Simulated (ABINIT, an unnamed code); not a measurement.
# SiTe2 (Fm-3m): zone-centre phonons, part 2 of 2

Aim: the zone-centre modes of SiTe2 (Fm-3m).

ABINIT 10.8.3; DFT LDA, scalar-relativistic, plane waves, HGH norm-conserving pseudopotentials.

So far. Step 2 (Relaxation): The volume changes by +2.1 % from the cell with which this run began. Step 4 (Zone-centre response): The acoustic modes at Γ come out as far as 1.1 cm⁻¹ from zero, where they should vanish, a small numerical error. The relaxed cell has a = 6.839 Å (conventional setting).

The structure was built from a prototype and need not be the compound's stable phase.

## 5. Modes with the sum rule

anaddb reads the merged derivatives and imposes the acoustic sum rule.

Contents of anaddb.abi:

```
ddb_filepath "gamma_DDB"
output_file "anaddb.abo"
outdata_prefix "anaddb"
asr 1
chneut 1
enunit 2
eivec 1
nph1l 1
qph1l 0.0 0.0 0.0 1.0
```

Contents of mrgddb.in:

```
gamma_DDB
merged
2
dfpt_gammao_DDB
gso_DDB
```

Launch:

```bash
> mrgddb < mrgddb.in > mrgddb.log
> OMP_NUM_THREADS=1 anaddb anaddb.abi > anaddb.log
```

anaddb.abo, the main output file:

```text
-outvars_anaddb: echo values of input variables ----------------------

 Miscellaneous information :
      enunit         2
       eivec         1
         asr         1
 First list of wavevector (reduced coord.) :
       nph1l         1
       qph1l
                     0.00000000E+00  0.00000000E+00  0.00000000E+00    1.000E+00

================================================================================

 read the DDB information and perform some checks

  ==== Info on the Cryst% object ====
 Real(R)+Recip(G) space primitive vectors, cartesian coordinates (Bohr,Bohr^-1):
 R(1)=  0.0000000  6.4623576  6.4623576  G(1)= -0.0773711  0.0773711  0.0773711
 R(2)=  6.4623576  0.0000000  6.4623576  G(2)=  0.0773711 -0.0773711  0.0773711
 R(3)=  6.4623576  6.4623576  0.0000000  G(3)=  0.0773711  0.0773711 -0.0773711
 Unit cell volume ucvol=  5.3976281E+02 bohr^3
 Angles (23,13,12)=  6.00000000E+01  6.00000000E+01  6.00000000E+01 degrees
 Time-reversal symmetry is present
 Reduced atomic positions [iatom, xred, symbol]:
    1)    0.0000000  0.0000000  0.0000000  Si
    2)    0.2500000  0.2500000  0.2500000  Te
    3)    0.7500000  0.7500000  0.7500000  Te

 DDB file with 3 blocks has been read.

================================================================================

 Treat the first list of vectors

  Phonon wavevector (reduced coordinates) :  0.00000  0.00000  0.00000
 Phonon energies in Hartree :
  -1.027521E-08 -1.014087E-08  0.000000E+00  4.350288E-04  4.350288E-04
   4.350288E-04  4.514629E-04  4.514629E-04  4.514629E-04
 Phonon energies in meV     :
- -2.796026E-04 -2.759471E-04  0.000000E+00  1.183774E+01  1.183774E+01
-  1.183774E+01  1.228493E+01  1.228493E+01  1.228493E+01
 Phonon frequencies in cm-1    :
- -2.255147E-03 -2.225663E-03  0.000000E+00  9.547779E+01  9.547779E+01
-  9.547779E+01  9.908465E+01  9.908465E+01  9.908465E+01
 Phonon frequencies in Thz     :
- -6.760761E-05 -6.672371E-05  0.000000E+00  2.862352E+00  2.862352E+00
-  2.862352E+00  2.970483E+00  2.970483E+00  2.970483E+00
 Phonon energies in Kelvin  :
- -3.244653E-03 -3.202233E-03  0.000000E+00  1.373712E+02  1.373712E+02
-  1.373712E+02  1.425607E+02  1.425607E+02  1.425607E+02

 Eigendisplacements
 (will be given, for each mode : in cartesian coordinates
   for each atom the real part of the displacement vector,
   then the imaginary part of the displacement vector - absolute values smaller than 1.0d-7 are set to zero)
  Mode number    1   Energy   -1.027521E-08
 Attention : low frequency mode.
   (Could be unstable or acoustic mode)
-  1  0.00000000E+00  0.00000000E+00  1.39167663E-03
-     0.00000000E+00  0.00000000E+00  0.00000000E+00
-  2  0.00000000E+00  0.00000000E+00  1.39156793E-03
-     0.00000000E+00  0.00000000E+00  0.00000000E+00
-  3  0.00000000E+00  0.00000000E+00  1.39156793E-03
-     0.00000000E+00  0.00000000E+00  0.00000000E+00
  Mode number    2   Energy   -1.014087E-08
 Attention : low frequency mode.
   (Could be unstable or acoustic mode)
-  1  0.00000000E+00  1.39167663E-03  0.00000000E+00
-     0.00000000E+00  0.00000000E+00  0.00000000E+00
-  2  0.00000000E+00  1.39156793E-03  0.00000000E+00
-     0.00000000E+00  0.00000000E+00  0.00000000E+00
-  3  0.00000000E+00  1.39156793E-03  0.00000000E+00
-     0.00000000E+00  0.00000000E+00  0.00000000E+00
  Mode number    3   Energy    0.000000E+00
 Attention : low frequency mode.
   (Could be unstable or acoustic mode)
-  1  1.39167663E-03  0.00000000E+00  0.00000000E+00
-     0.00000000E+00  0.00000000E+00  0.00000000E+00
-  2  1.39156793E-03  0.00000000E+00  0.00000000E+00
-     0.00000000E+00  0.00000000E+00  0.00000000E+00
-  3  1.39156793E-03  0.00000000E+00  0.00000000E+00
-     0.00000000E+00  0.00000000E+00  0.00000000E+00
  Mode number    4   Energy    4.350288E-04
-  1  0.00000000E+00  0.00000000E+00  0.00000000E+00
-     0.00000000E+00  0.00000000E+00  0.00000000E+00
-  2  0.00000000E+00  0.00000000E+00 -1.46615408E-03
-     0.00000000E+00  0.00000000E+00  0.00000000E+00
-  3  0.00000000E+00  0.00000000E+00  1.46615408E-03
-     0.00000000E+00  0.00000000E+00  0.00000000E+00
  Mode number    5   Energy    4.350288E-04
-  1  0.00000000E+00  0.00000000E+00  0.00000000E+00
-     0.00000000E+00  0.00000000E+00  0.00000000E+00
-  2  0.00000000E+00 -1.46615408E-03  0.00000000E+00
-     0.00000000E+00  0.00000000E+00  0.00000000E+00
-  3  0.00000000E+00  1.46615408E-03  0.00000000E+00
-     0.00000000E+00  0.00000000E+00  0.00000000E+00
  Mode number    6   Energy    4.350288E-04
-  1  0.00000000E+00  0.00000000E+00  0.00000000E+00
-     0.00000000E+00  0.00000000E+00  0.00000000E+00
-  2  1.46615408E-03  0.00000000E+00  0.00000000E+00
-     0.00000000E+00  0.00000000E+00  0.00000000E+00
-  3 -1.46615408E-03  0.00000000E+00  0.00000000E+00
-     0.00000000E+00  0.00000000E+00  0.00000000E+00
  Mode number    7   Energy    4.514629E-04
-  1  0.00000000E+00  0.00000000E+00 -4.19472668E-03
-     0.00000000E+00  0.00000000E+00  0.00000000E+00
-  2  0.00000000E+00  0.00000000E+00  4.61677894E-04
-     0.00000000E+00  0.00000000E+00  0.00000000E+00
-  3  0.00000000E+00  0.00000000E+00  4.61677894E-04
-     0.00000000E+00  0.00000000E+00  0.00000000E+00
  Mode number    8   Energy    4.514629E-04
-  1  0.00000000E+00 -4.19472668E-03  0.00000000E+00
-     0.00000000E+00  0.00000000E+00  0.00000000E+00
-  2  0.00000000E+00  4.61677894E-04  0.00000000E+00
-     0.00000000E+00  0.00000000E+00  0.00000000E+00
-  3  0.00000000E+00  4.61677894E-04  0.00000000E+00
-     0.00000000E+00  0.00000000E+00  0.00000000E+00
  Mode number    9   Energy    4.514629E-04
-  1  4.19472668E-03  0.00000000E+00  0.00000000E+00
-     0.00000000E+00  0.00000000E+00  0.00000000E+00
-  2 -4.61677894E-04  0.00000000E+00  0.00000000E+00
-     0.00000000E+00  0.00000000E+00  0.00000000E+00
-  3 -4.61677894E-04  0.00000000E+00  0.00000000E+00
-     0.00000000E+00  0.00000000E+00  0.00000000E+00

 Analysis of degeneracies and characters (maximum tolerance=1.00E-06 a.u.)
 For each vibration mode, or group of modes if degenerate,
 the characters are given for each symmetry operation (see the list in the log file).
 Symmetry characters of vibration mode #   1
       degenerate with vibration modes #   2 to    3
  3.0 -3.0 -1.0  1.0 -1.0  1.0 -1.0  1.0  1.0 -1.0 -1.0  1.0  1.0 -1.0 -1.0  1.0
 -0.0  0.0  0.0 -0.0 -0.0  0.0  0.0 -0.0  1.0 -1.0 -1.0  1.0 -1.0  1.0  1.0 -1.0
 -0.0  0.0 -0.0  0.0  0.0 -0.0  0.0 -0.0  1.0 -1.0  1.0 -1.0 -1.0  1.0 -1.0  1.0
 Symmetry characters of vibration mode #   4
       degenerate with vibration modes #   5 to    6
  3.0  3.0 -1.0 -1.0 -1.0 -1.0 -1.0 -1.0  1.0  1.0 -1.0 -1.0  1.0  1.0 -1.0 -1.0
  0.0  0.0 -0.0 -0.0  0.0  0.0  0.0  0.0  1.0  1.0 -1.0 -1.0 -1.0 -1.0  1.0  1.0
  0.0  0.0  0.0  0.0 -0.0 -0.0 -0.0 -0.0  1.0  1.0  1.0  1.0 -1.0 -1.0 -1.0 -1.0
 Symmetry characters of vibration mode #   7
       degenerate with vibration modes #   8 to    9
  3.0 -3.0 -1.0  1.0 -1.0  1.0 -1.0  1.0  1.0 -1.0 -1.0  1.0  1.0 -1.0 -1.0  1.0
 -0.0  0.0  0.0 -0.0 -0.0  0.0  0.0 -0.0  1.0 -1.0 -1.0  1.0 -1.0  1.0  1.0 -1.0
 -0.0  0.0 -0.0  0.0  0.0 -0.0  0.0 -0.0  1.0 -1.0  1.0 -1.0 -1.0  1.0 -1.0  1.0
-
```

Read from the output:

```yaml
lowest_optical_zone_centre_mode: 95.48 cm⁻¹
```

No LO-TO term; unit eigenvectors of the mass-weighted matrix, from anaddb's displacements. Modes at Γ, with each element's share of the kinetic energy:

```csv
mode,frequency (cm⁻¹),symmetry,Si %,Te %
1,0.0,acoustic,10,90
2,0.0,acoustic,10,90
3,0.0,acoustic,10,90
4,95.5,T2g,0,100
5,95.5,T2g,0,100
6,95.5,T2g,0,100
7,99.1,T1u,90,10
8,99.1,T1u,90,10
9,99.1,T1u,90,10
```

Displacements in mode 5 (95.5 cm⁻¹), the largest set to 1:
```
Si1  0.00  0.00  0.00
Te2  0.00 -1.00  0.00
Te3  0.00  1.00  0.00
```

Displacements in mode 8 (99.1 cm⁻¹), the largest set to 1:
```
Si1  0.00 -1.00  0.00
Te2  0.00  0.11  0.00
Te3  0.00  0.11  0.00
```

The rule moves no optical mode by more than 0.1 cm⁻¹.

## 6. The same in the unnamed code

The same cell goes through another code, with its own cutoff. The potentials differ.

This step: DFT LDA, scalar-relativistic, plane waves, PseudoDojo norm-conserving pseudopotentials (unnamed code).

Contents of input.yaml:

```yaml
crystal:
  lattice:
    - [0.0, 3.4197323684, 3.4197323684]
    - [3.4197323684, 0.0, 3.4197323684]
    - [3.4197323684, 3.4197323684, 0.0]
  atoms:
    - { symbol: Si, position: [0.0, 0.0, 0.0] }
    - { symbol: Te, position: [0.25, 0.25, 0.25] }
    - { symbol: Te, position: [0.75, 0.75, 0.75] }
kpoints:
  mp_grid: { grid: [8, 8, 8] }
hamiltonian:
  xc: lda
  pseudopotentials: { kind: nc, accuracy: standard }
scf:
  occupations: { method: fermi_dirac, width: 0.27211 }
output:
  eigenvalues: true
phonons:
  method: dfpt
```

Launch:

```bash
> dft run input.yaml --threads 2 --pin off --max-ram 4096MiB --backend cpu --events-out ev --progress --plain --runs-dir out
```

The program printed:

```text
band count auto-derived: 24 (N_el = 36.0; filled up to band 18; 22 by the electrons, moments and atoms)
zone centre: on kpoints.mp_grid the ground state, and the responses unless they are solved on pairs of k-points, stand on 59 of the mesh's 512 k-points, reduced under 8 symmetry operations, with k and −k counted as one. Each operation leaves every solved displacement unchanged or reverses it
Engine: dft, aarch64-unknown-linux-gnu
Pseudopotentials: kind: nc
Pseudopotential: Si, nc, valence charge 4, recommended cutoff 435.38218 eV (normal), Si.nc.paw (PseudoDojo's, or run here from an input of PseudoDojo's; its table is named by hamiltonian.pseudopotentials.accuracy)
Pseudopotential: Te, nc, valence charge 16, recommended cutoff 1120 eV (normal), Te.nc.paw (PseudoDojo's, or run here from an input of PseudoDojo's; its table is named by hamiltonian.pseudopotentials.accuracy)
Functional definition: SPW92
  exchange = slater_x
  correlation = pw_c
Crystal: 3 atoms, lattice volume = 79.985 Å³
Basis set: ecut = 1120 eV, 6855 PW (Γ), exchange–correlation on 108×108×108 points (8 copies of the dense FFT grid, shifted against one another)
Bands: 24, of which v1, the nominal top of the filled ones, is band 18 counted from 1 (17 counted from 0)
Symmetry: 48 space group operations
k-points: 59 of 512 (irreducible under 8 space group operations, time reversal used)
Non-local potential: Si, projectors of the file, l = 0: 2, l = 1: 2, l = 2: 2
Non-local potential: Te, projectors of the file, l = 0: 3, l = 1: 2, l = 2: 2, l = 3: 2
Initial density: superposition of atomic densities (chi_scale 0.1, normalization cell, long waves kept (reshape's long-wave potential 0.00 eV rms))
Initial wavefunctions: pseudopotential atomic-orbital guess
Functional: x = slater, c = lda
SCF iter   1: F=—  HF=-5805.570689 eV  |F-HF|=—  |Δ(HF+E_count)|=         —  Δρ=1.44e-2  dr2=2.88e-1  ethr=3.10e-3  ⟨swp⟩=6.9  Hψ=6931  notcnv=0
preconditioner: auto → LDOS  [metal: Δε(μ)=0.139 eV  Ē_g=9.049 eV  σ=0.272 eV  W_gap=0.13  n_scr=14 (ndim 8)  ℏωp=16.6 eV  f_vac=0.019  D(μ)=1.93/eV (n_scr^D=14)  β→1.0]
SCF iter   2: F=—  HF=-5805.487126 eV  |F-HF|=—  |Δ(HF+E_count)|=   8.36e-2  Δρ=3.14e-3  dr2=6.38e-3  ethr=7.99e-4  ⟨swp⟩=1.2  Hψ=1905  notcnv=0
SCF iter   3: F=—  HF=-5805.486314 eV  |F-HF|=—  |Δ(HF+E_count)|=   8.12e-4  Δρ=4.20e-4  dr2=1.08e-4  ethr=1.77e-5  ⟨swp⟩=2.1  Hψ=1924  notcnv=0
SCF iter   4: F=—  HF=-5805.486309 eV  |F-HF|=—  |Δ(HF+E_count)|=   5.17e-6  Δρ=7.23e-5  dr2=1.45e-6  ethr=2.99e-7  ⟨swp⟩=2.9  Hψ=2475  notcnv=0
SCF iter   5: F=—  HF=-5805.486243 eV  |F-HF|=—  |Δ(HF+E_count)|=   6.59e-5  Δρ=1.40e-5  dr2=6.57e-8  ethr=4.03e-9  ⟨swp⟩=2.0  Hψ=2431  notcnv=0
SCF iter   6: F=—  HF=-5805.486243 eV  |F-HF|=—  |Δ(HF+E_count)|=   2.54e-8  Δρ=1.40e-6  dr2=7.46e-10  ethr=1.83e-10  ⟨swp⟩=2.4  Hψ=2457  notcnv=0
SCF iter   7: F=-5805.486243 eV  HF=-5805.486243 eV  |F-HF|=3.64e-12  |Δ(HF+E_count)|=  2.08e-10  Δρ=1.21e-7  dr2=8.88e-12  ethr=1.00e-12  ⟨swp⟩=7.4  Hψ=9718  notcnv=0
SCF 1 converged in 7 iterations: F = -5805.486243 eV  dr2 = 8.88e-12
DFPT response loops at Γ: preconditioner auto → Kerker (q_TF=auto, 2.388 Å⁻¹) (partly filled bands, converged f_vac=0.025); β = 1.00, the filter's whole step (`scf.mixing.beta` (0.50) is not read by the response loops under this deck's `scf.mixing.preconditioner`; to damp them name `kerker` or `kerker_dos`, under which they read `scf.mixing.beta`, and type it under 1.00, their step now; both keys bind the ground state too); Broyden in place of MSR1
SCF converged after 7 iterations
Free energy (F): -5805.486243 eV
Harris-Foulkes:  -5805.486243 eV  (|F-HF|=3.64e-12)
Internal energy: -5805.014845 eV  (E = F + TS)
E sigma→0 (E₀):  -5805.250544 eV
Entropy (-TS):   -0.471397 eV (-157.132 meV/atom)
Fermi energy:    9.532409 eV
--- Per-component energies (eV) ---
  E_band       = -485.998587
  E_kinetic    = 3131.197895
  E_local      = -4141.734676  (includes V_loc(G=0)·N_el)
  E_nonlocal   = -1554.555947
  E_hartree    = 1470.042181
  E_xc         = -1358.157130
  E_vxc        = -860.990379  (∫ρ·V_xc dr)
  E_ewald      = -3351.807170
  E_smearing   = -0.471397  (= −TS)
  E_closure    = 0.000000  (closes the sum)
  Σ components = -5805.486243   (vs F -5805.486243, Δ=0.00e0)
--- Band table (eV; the first three rows and the last of 59) ---
  k-point 0: bands = [... 14 lower, 6.0577, 6.0577, 7.5463, 7.5463, 7.5463, 10.9991, 10.9991, 10.9991, ... 2 higher]
  k-point 1: bands = [... 14 lower, 5.9807, 6.0349, 7.5463, 7.5463, 8.5879, 10.9360, 10.9360, 10.9544, ... 2 higher]
  k-point 2: bands = [... 14 lower, 5.8535, 6.3645, 7.3961, 7.3961, 9.7226, 11.2115, 11.2115, 11.6425, ... 2 higher]
  k-point 58: bands = [... 14 lower, 6.4635, 6.4635, 8.3776, 10.5823, 11.0271, 11.0506, 13.0315, 13.0315, ... 2 higher]
--- Phonons (Γ-DFPT): 2 representative perturbations + reference, on 59 of 512 k-points (Σ response iterations 6) ---
  k mesh reduced under 8 symmetry operations, with k and −k counted as one. Each operation leaves every solved displacement unchanged or reverses it
  ASR residual: 1.372e-4 → 0.000e0 eV/Å²; symmetrization residual: 1.010e-5 eV/Å²
  ASR residual per site (eV/Å²): 1.28e-4 1.37e-4 1.37e-4
  Γ frequencies (cm⁻¹): 0.00 0.00 0.00 93.36 93.36 93.36 98.55 98.55 98.55
  non-analytic LO–TO correction: not included (Born effective charges unavailable; polar crystals: no LO–TO splitting at Γ)
```

The job ended after 76 s (2 threads; peak memory 1.7 GiB).

Numbers from this step:

| Item | Value |
| --- | --- |
| sum-rule residual before enforcement | 1.37e-4 eV/Å² |
| highest optical zone-centre mode (no LO-TO term) | 98.55 cm⁻¹ |
| lowest optical zone-centre mode | 93.36 cm⁻¹ |

## 7. Side by side: ABINIT HGH and the unnamed code, PseudoDojo

Worked out from the results:

```yaml
root_mean_square_difference: 1.55 cm⁻¹
largest_difference: 2.12 cm⁻¹
```

Frequencies side by side, by row:

```csv
q (reciprocal lattice),mode,ABINIT HGH (cm⁻¹),"unnamed code, PseudoDojo (cm⁻¹)"
0 0 0,1,0,0
0 0 0,2,0,0
0 0 0,3,0,0
0 0 0,4,95.48,93.36
0 0 0,5,95.48,93.36
0 0 0,6,95.48,93.36
0 0 0,7,99.08,98.55
0 0 0,8,99.08,98.55
0 0 0,9,99.08,98.55
```

At the zone centre the largest difference (acoustic modes at Γ apart) is 2 % of the highest mode.

## 8. Results

| Property | Result |
| --- | --- |
| space group after relaxation | Fm-3m |
| volume per atom | 26.7 Å³ |
| highest optical zone-centre mode (no LO-TO term) | 99.1 cm⁻¹ |
| lowest optical zone-centre mode | 95.5 cm⁻¹ |
| imaginary optical modes at the zone centre (no q mesh in this session) | none |
| largest difference from the unnamed code, PseudoDojo | 2.12 cm⁻¹ |

At the LDA level the optical modes of SiTe2 (Fm-3m) at the zone centre run from 95 to 99 cm⁻¹. ABINIT HGH and the unnamed code, PseudoDojo differ by 1.6 cm⁻¹ in the root mean square and by 2.1 cm⁻¹ at most, 2.1 % of the highest mode compared (acoustic modes at Γ left out); the two use different potentials, and the cell was not relaxed for the second set. These are harmonic frequencies: anharmonic shifts and widths and the lattice's thermal expansion are left out. The Fermi-Dirac smearing of 0.01 Ha is an electronic temperature of 3158 K, which adds a pressure of its own and can shift the volume and soft modes. Spin-orbit coupling is left out, which can matter for the heavy elements here. In a metal the frequencies hang on the k mesh and the smearing, most of all near Kohn anomalies. The structure is a hypothetical one, built on a prototype.

[Host names and launcher messages were left out of these logs when they were recorded.]

[Logs are printed without paths, hosts, clocks, repeated set-up lines and the standing remarks that a program may print on its own settings, such as how far it seeks lower states.]

[Hosts, paths, dates, database ids (printed as entryN), source tags and the programs' standing remarks are cut or masked in the printed files.]
